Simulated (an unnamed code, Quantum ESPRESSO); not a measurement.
**SiCl3 (Pm-3m): zone-centre phonons**

Which modes does SiCl3 (Pm-3m) have at the zone centre?

Program: Quantum ESPRESSO 7.5. Level of theory: DFT PBE, scalar-relativistic, plane waves, SSSP efficiency pseudopotentials. Results are calculated unless marked as measured.

The structure was built from a prototype and need not be the compound's stable phase.

## (1) Set-up

It takes space group Pm-3m (No. 221, cubic). Conventional cell: a = 4.784 Å, b = 4.784 Å, c = 4.784 Å, α = 90.00°, β = 90.00°, γ = 90.00°. Nearest to Si lie 6 Cl at 2.39 Å. Cl has 2 Si at 2.39 Å nearest. Farther neighbours and most contacts between anions are not listed.

## (2) A probe with smearing

A cheap run with smearing and empty bands tells whether the crystal has a gap, which decides between fixed occupations and smearing later on.

File probe.in:

```
 &control
    calculation='scf',
    prefix='x',
    outdir='./tmp',
    pseudo_dir='./pseudo',
    tprnfor=.true.,
    tstress=.true.,
    verbosity='high',
 /
 &system
    ibrav=0,
    nat=4,
    ntyp=2,
    ecutwfc=45.0,
    ecutrho=360.0,
    occupations='smearing',
    smearing='gaussian',
    degauss=0.01,
 /
 &electrons
    conv_thr=1.0d-07,
    mixing_beta=0.7,
    electron_maxstep=100,
 /
ATOMIC_SPECIES
 Si     28.0850  Si.upf
 Cl     35.4500  Cl.upf
CELL_PARAMETERS angstrom
     4.783980000    0.000000000    0.000000000
     0.000000000    4.783980000    0.000000000
     0.000000000    0.000000000    4.783980000
ATOMIC_POSITIONS crystal
 Si     0.000000000   0.000000000   0.000000000
 Cl     0.500000000   0.000000000   0.000000000
 Cl     0.000000000   0.000000000   0.500000000
 Cl     0.000000000   0.500000000   0.000000000
K_POINTS automatic
 4 4 4 0 0 0
```

Launch:

```sh
> OMP_NUM_THREADS=1 mpirun -n 4 pw.x -nk 4 -in probe.in > probe.out
```

The program printed:

```text
[banners, grids, parts of the stress and lines that vanish by symmetry left out]
Program PWSCF v.7.5
     Message from routine setup:
     using ibrav=0 with symmetry is DISCOURAGED, use correct ibrav instead
[...]
kinetic-energy cutoff     =      45.0000  Ry
     charge density cutoff     =     360.0000  Ry
     scf convergence threshold =      1.0E-07
[...]
Exchange-correlation=  SLA  PW   PBX  PBC
                           (   1   4   3   4   0   0   0)
[...]
48 Sym. Ops., with inversion, found
[...]
(     0          1          0      )
                  (     0          0          1      )
[...]
(  0.0000000  1.0000000  0.0000000 )
                  (  0.0000000  0.0000000  1.0000000 )
[...]
(     0         -1          0      )
                  (     0          0          1      )
[...]
(     1          0          0      )
[...]
( -1.0000000  0.0000000  0.0000000 )
                  (  0.0000000  1.0000000  0.0000000 )
[...]
number of k points=    10  Gaussian smearing, width (Ry)=  0.0100
[...]
End of self-consistent calculation
[...]
the Fermi energy is     2.0668 ev
!    total energy              =    -111.47671002 Ry
[...]
convergence has been achieved in   6 iterations
[...]
atom    1 type  1   force =     0.00000000    0.00000000    0.00000000
     atom    2 type  2   force =     0.00000000    0.00000000    0.00000000
     atom    3 type  2   force =     0.00000000    0.00000000    0.00000000
     atom    4 type  2   force =     0.00000000    0.00000000    0.00000000
[...]
Total force =     0.000000     Total SCF correction =     0.000000
[...]
total   stress  (Ry/bohr**3)                   (kbar)     P=      -13.48
[...]
XML data file, charge density, pseudopotentials, collected wavefunctions

   JOB DONE.
```

It took 8.1 s on 4 MPI ranks of AMD EPYC 7R13 (Zen 3), shared host; 32 s of CPU time.

Read from the output:

```
volume per atom   : 27.37 Å³
pressure          : -1.348 GPa
gap on the k-mesh : 0 eV
```

No gap opens on this mesh, so smearing is kept; the start stands at -1.3 GPa.

## (3) Relaxing the cell and atoms

The relaxation runs at a cutoff a fifth above that of the response, since stress converges more slowly with the basis than frequencies do. Forces and stress are brought to rest with tight thresholds.

File relax.in:

```
 &control
    calculation='vc-relax',
    prefix='x',
    outdir='./tmp',
    pseudo_dir='./pseudo',
    tprnfor=.true.,
    tstress=.true.,
    forc_conv_thr=2.0d-05,
    etot_conv_thr=1.0d-07,
    nstep=40,
 /
 &system
    ibrav=0,
    nat=4,
    ntyp=2,
    ecutwfc=54,
    ecutrho=432.0,
    occupations='smearing',
    smearing='mv',
    degauss=0.02,
 /
 &electrons
    conv_thr=1.0d-11,
    mixing_beta=0.7,
    electron_maxstep=100,
 /
 &ions
 /
 &cell
    press_conv_thr=0.2,
 /
ATOMIC_SPECIES
 Si     28.0850  Si.upf
 Cl     35.4500  Cl.upf
CELL_PARAMETERS angstrom
     4.783980000    0.000000000    0.000000000
     0.000000000    4.783980000    0.000000000
     0.000000000    0.000000000    4.783980000
ATOMIC_POSITIONS crystal
 Si     0.000000000   0.000000000   0.000000000
 Cl     0.500000000   0.000000000   0.000000000
 Cl     0.000000000   0.000000000   0.500000000
 Cl     0.000000000   0.500000000   0.000000000
K_POINTS automatic
 8 8 8 0 0 0
```

Launch:

```sh
> OMP_NUM_THREADS=1 mpirun -n 4 pw.x -nk 4 -in relax.in > relax.out
```

The program printed:

```text
[banners, grids, parts of the stress and lines that vanish by symmetry left out]
[banner, memory and clock lines left out]
Program PWSCF v.7.5

[...]
kinetic-energy cutoff     =      54.0000  Ry
     charge density cutoff     =     432.0000  Ry
     scf convergence threshold =      1.0E-11
[...]
energy convergence thresh.=      1.0E-07
     force convergence thresh. =      2.0E-05
     press convergence thresh. =      2.0E-01
     Exchange-correlation=  SLA  PW   PBX  PBC
                           (   1   4   3   4   0   0   0)
[...]
48 Sym. Ops., with inversion, found
[...]
number of k points=    35  Marzari-Vanderbilt smearing, width (Ry)=  0.0200
[...]
End of self-consistent calculation
[...]
the Fermi energy is     1.7648 ev
!    total energy              =    -111.47181953 Ry
[...]
convergence has been achieved in   9 iterations
[...]
atom    1 type  1   force =     0.00000000    0.00000000    0.00000000
     atom    2 type  2   force =     0.00000000    0.00000000    0.00000000
     atom    3 type  2   force =     0.00000000    0.00000000    0.00000000
     atom    4 type  2   force =     0.00000000    0.00000000    0.00000000
     Total force =     0.000000     Total SCF correction =     0.000000
[...]
total   stress  (Ry/bohr**3)                   (kbar)     P=      -12.47
[...]
number of bfgs steps    =   0
[...]
CELL_PARAMETERS (angstrom)
[...]
ATOMIC_POSITIONS (crystal)
Si               0.0000000000        0.0000000000        0.0000000000
Cl               0.5000000000        0.0000000000        0.0000000000
Cl               0.0000000000        0.0000000000        0.5000000000
Cl               0.0000000000        0.5000000000        0.0000000000
[...]
New effective cutoffs (rho, wfc):  433.67   54.22
[...]
End of self-consistent calculation
[...]
the Fermi energy is     1.8479 ev
!    total energy              =    -111.47217884 Ry
[...]
convergence has been achieved in   6 iterations
[...]
atom    1 type  1   force =     0.00000000    0.00000000    0.00000000
     atom    2 type  2   force =     0.00000000    0.00000000    0.00000000
     atom    3 type  2   force =     0.00000000    0.00000000    0.00000000
     atom    4 type  2   force =     0.00000000    0.00000000    0.00000000
     Total force =     0.000000     Total SCF correction =     0.000000
[...]
total   stress  (Ry/bohr**3)                   (kbar)     P=      -10.06
[...]
number of bfgs steps    =   1
[...]
WARNING: bfgs curvature condition failed, Theta= 0.996
[...]
CELL_PARAMETERS (angstrom)
[...]
ATOMIC_POSITIONS (crystal)
[...]
New effective cutoffs (rho, wfc):  436.45   54.57
[...]
End of self-consistent calculation
[...]
the Fermi energy is     1.9738 ev
!    total energy              =    -111.47256834 Ry
[...]
convergence has been achieved in   8 iterations
[...]
atom    1 type  1   force =     0.00000000    0.00000000    0.00000000
     atom    2 type  2   force =     0.00000000    0.00000000    0.00000000
     atom    3 type  2   force =     0.00000000    0.00000000    0.00000000
     atom    4 type  2   force =     0.00000000    0.00000000    0.00000000
     Total force =     0.000000     Total SCF correction =     0.000000
[...]
total   stress  (Ry/bohr**3)                   (kbar)     P=       -6.29
[...]
number of bfgs steps    =   2
[...]
CELL_PARAMETERS (angstrom)
[...]
ATOMIC_POSITIONS (crystal)
[...]
New effective cutoffs (rho, wfc):  440.67   55.10
[...]
End of self-consistent calculation
[...]
the Fermi energy is     2.1655 ev
!    total energy              =    -111.47280448 Ry
[...]
convergence has been achieved in   8 iterations
[...]
atom    1 type  1   force =     0.00000000    0.00000000    0.00000000
     atom    2 type  2   force =     0.00000000    0.00000000    0.00000000
[...]
Total force =     0.000000     Total SCF correction =     0.000000
[...]
total   stress  (Ry/bohr**3)                   (kbar)     P=       -0.31
[...]
number of bfgs steps    =   3
[...]
CELL_PARAMETERS (angstrom)
[...]
ATOMIC_POSITIONS (crystal)
[...]
New effective cutoffs (rho, wfc):  440.88   55.13
[...]
End of self-consistent calculation
[...]
the Fermi energy is     2.1753 ev
!    total energy              =    -111.47280502 Ry
[...]
convergence has been achieved in   6 iterations
[...]
Total force =     0.000000     Total SCF correction =     0.000000
[...]
total   stress  (Ry/bohr**3)                   (kbar)     P=        0.01
[...]
number of bfgs steps    =   4
[...]
small trust_radius: resetting bfgs history
[...]
CELL_PARAMETERS (angstrom)
[...]
ATOMIC_POSITIONS (crystal)
[...]
New effective cutoffs (rho, wfc):  440.88   55.13
[...]
End of self-consistent calculation
[...]
the Fermi energy is     2.1752 ev
!    total energy              =    -111.47280502 Ry
[...]
convergence has been achieved in   3 iterations
[...]
atom    1 type  1   force =     0.00000000    0.00000000    0.00000000
     atom    2 type  2   force =     0.00000000    0.00000000    0.00000000
     atom    3 type  2   force =     0.00000000    0.00000000    0.00000000
     atom    4 type  2   force =     0.00000000    0.00000000    0.00000000
     Total force =     0.000000     Total SCF correction =     0.000000
[...]
total   stress  (Ry/bohr**3)                   (kbar)     P=        0.01
[...]
bfgs converged in   6 scf cycles and   5 bfgs steps
[...]
End of BFGS Geometry Optimization
     Final enthalpy           =    -111.4728050153 Ry
     File ./tmp/x.bfgs deleted, as requested
[...]
CELL_PARAMETERS (angstrom)
[...]
ATOMIC_POSITIONS (crystal)
[...]
Cl               0.0000000000        0.0000000000        0.5000000000
Cl               0.0000000000        0.5000000000        0.0000000000
[...]
Final scf calculation at the relaxed structure.
[...]
kinetic-energy cutoff     =      54.0000  Ry
     charge density cutoff     =     432.0000  Ry
     scf convergence threshold =      1.0E-13
[...]
press convergence thresh. =      2.0E-01
     Exchange-correlation=  SLA  PW   PBX  PBC
                           (   1   4   3   4   0   0   0)
[...]
48 Sym. Ops., with inversion, found
[...]
number of k points=    35  Marzari-Vanderbilt smearing, width (Ry)=  0.0200
[...]
c_bands:  2 eigenvalues not converged
     c_bands:  1 eigenvalues not converged
     c_bands:  1 eigenvalues not converged
     c_bands:  1 eigenvalues not converged
[...]
c_bands:  1 eigenvalues not converged
     c_bands:  1 eigenvalues not converged
[...]
End of self-consistent calculation
[...]
the Fermi energy is     2.1752 ev
!    total energy              =    -111.47278332 Ry
[...]
convergence has been achieved in   9 iterations
[...]
atom    1 type  1   force =     0.00000000    0.00000000    0.00000000
     atom    2 type  2   force =     0.00000000    0.00000000    0.00000000
     atom    3 type  2   force =     0.00000000    0.00000000    0.00000000
     atom    4 type  2   force =     0.00000000    0.00000000    0.00000000
     Total force =     0.000000     Total SCF correction =     0.000000
[...]
total   stress  (Ry/bohr**3)                   (kbar)     P=       -0.01
[...]
XML data file, charge density, pseudopotentials, collected wavefunctions
```

The job ended after 91 s (4 MPI ranks; 6.1 min of CPU time).

The steps of the relaxation:

```csv
step,energy less that of the first step (eV),largest force (eV/Å),pressure (GPa),volume (Å³)
1,0.0000,0.0000,-1.25,109.49
2,-0.0049,0.0000,-1.01,108.79
3,-0.0102,0.0000,-0.63,107.76
4,-0.0134,0.0000,-0.03,106.21
5,-0.0134,0.0000,0.00,106.14
6,-0.0134,0.0000,0.00,106.14
7,-0.0131,0.0000,0.00,106.14
```

```csv
"conventional cell, symmetrised",before,after,change
a (Å),4.784,4.735,-1.0 %
b (Å),4.784,4.735,-1.0 %
c (Å),4.784,4.735,-1.0 %
volume (Å³/atom),27.37,26.53,-3.1 %
```

The last row of the table of steps is pw.x's closing run on a basis chosen anew for the final cell, so its energy can jump.

Read from the output:

```
volume per atom : 26.53 Å³
pressure        : -0.001 GPa
```

The volume changes by -3.1 % from the cell with which this run began.

## (4) Self-consistent run for the response

Perturbation theory inherits every error of the wavefunctions, so the threshold is set near the limit of the arithmetic. Smearing stays on, as the first look found no gap above 0.3 eV.

File scf.in:

```
 &control
    calculation='scf',
    prefix='x',
    outdir='./tmp',
    pseudo_dir='./pseudo',
    tprnfor=.true.,
    tstress=.true.,
 /
 &system
    ibrav=0,
    nat=4,
    ntyp=2,
    ecutwfc=45.0,
    ecutrho=360.0,
    occupations='smearing',
    smearing='mv',
    degauss=0.02,
 /
 &electrons
    conv_thr=1.0d-12,
    mixing_beta=0.7,
    electron_maxstep=100,
 /
ATOMIC_SPECIES
 Si     28.0850  Si.upf
 Cl     35.4500  Cl.upf
CELL_PARAMETERS angstrom
     4.734659792    0.000000000    0.000000000
     0.000000000    4.734659792    0.000000000
     0.000000000    0.000000000    4.734659792
ATOMIC_POSITIONS crystal
 Si     0.000000000   0.000000000   0.000000000
 Cl     0.500000000   0.000000000   0.000000000
 Cl     0.000000000   0.000000000   0.500000000
 Cl     0.000000000   0.500000000   0.000000000
K_POINTS automatic
 8 8 8 0 0 0
```

Launch:

```sh
> OMP_NUM_THREADS=1 mpirun -n 4 pw.x -nk 4 -in scf.in > scf.out
```

The program printed:

```text
[banners, grids, parts of the stress and lines that vanish by symmetry left out]
[banner, memory and clock lines left out]
Program PWSCF v.7.5

[...]
kinetic-energy cutoff     =      45.0000  Ry
     charge density cutoff     =     360.0000  Ry
     scf convergence threshold =      1.0E-12
[...]
Exchange-correlation=  SLA  PW   PBX  PBC
                           (   1   4   3   4   0   0   0)
[...]
48 Sym. Ops., with inversion, found
[...]
number of k points=    35  Marzari-Vanderbilt smearing, width (Ry)=  0.0200
[...]
c_bands:  2 eigenvalues not converged
[...]
End of self-consistent calculation
[...]
the Fermi energy is     2.1753 ev
!    total energy              =    -111.47255415 Ry
[...]
convergence has been achieved in   9 iterations
[...]
atom    1 type  1   force =     0.00000000    0.00000000    0.00000000
     atom    2 type  2   force =     0.00000000    0.00000000    0.00000000
     atom    3 type  2   force =     0.00000000    0.00000000    0.00000000
     atom    4 type  2   force =     0.00000000    0.00000000    0.00000000
     Total force =     0.000000     Total SCF correction =     0.000000
[...]
total   stress  (Ry/bohr**3)                   (kbar)     P=        0.01
[...]
XML data file, charge density, pseudopotentials, collected wavefunctions
```

The job ended after 13 s (4 MPI ranks).

This step gave:

| Property | Result |
| --- | --- |
| pressure | 0.001 GPa |

The cell stands at 0.001 GPa, close enough for phonons.

(Continued in part 2 of 3.)

[Host names and launcher messages were left out of these logs when they were recorded.]

[Logs are printed without paths, hosts, clocks, repeated set-up lines and the standing remarks that a program may print on its own settings, such as how far it seeks lower states.]

[Hosts, paths, dates, database ids (printed as entryN), source tags and the programs' standing remarks are cut or masked in the printed files.]
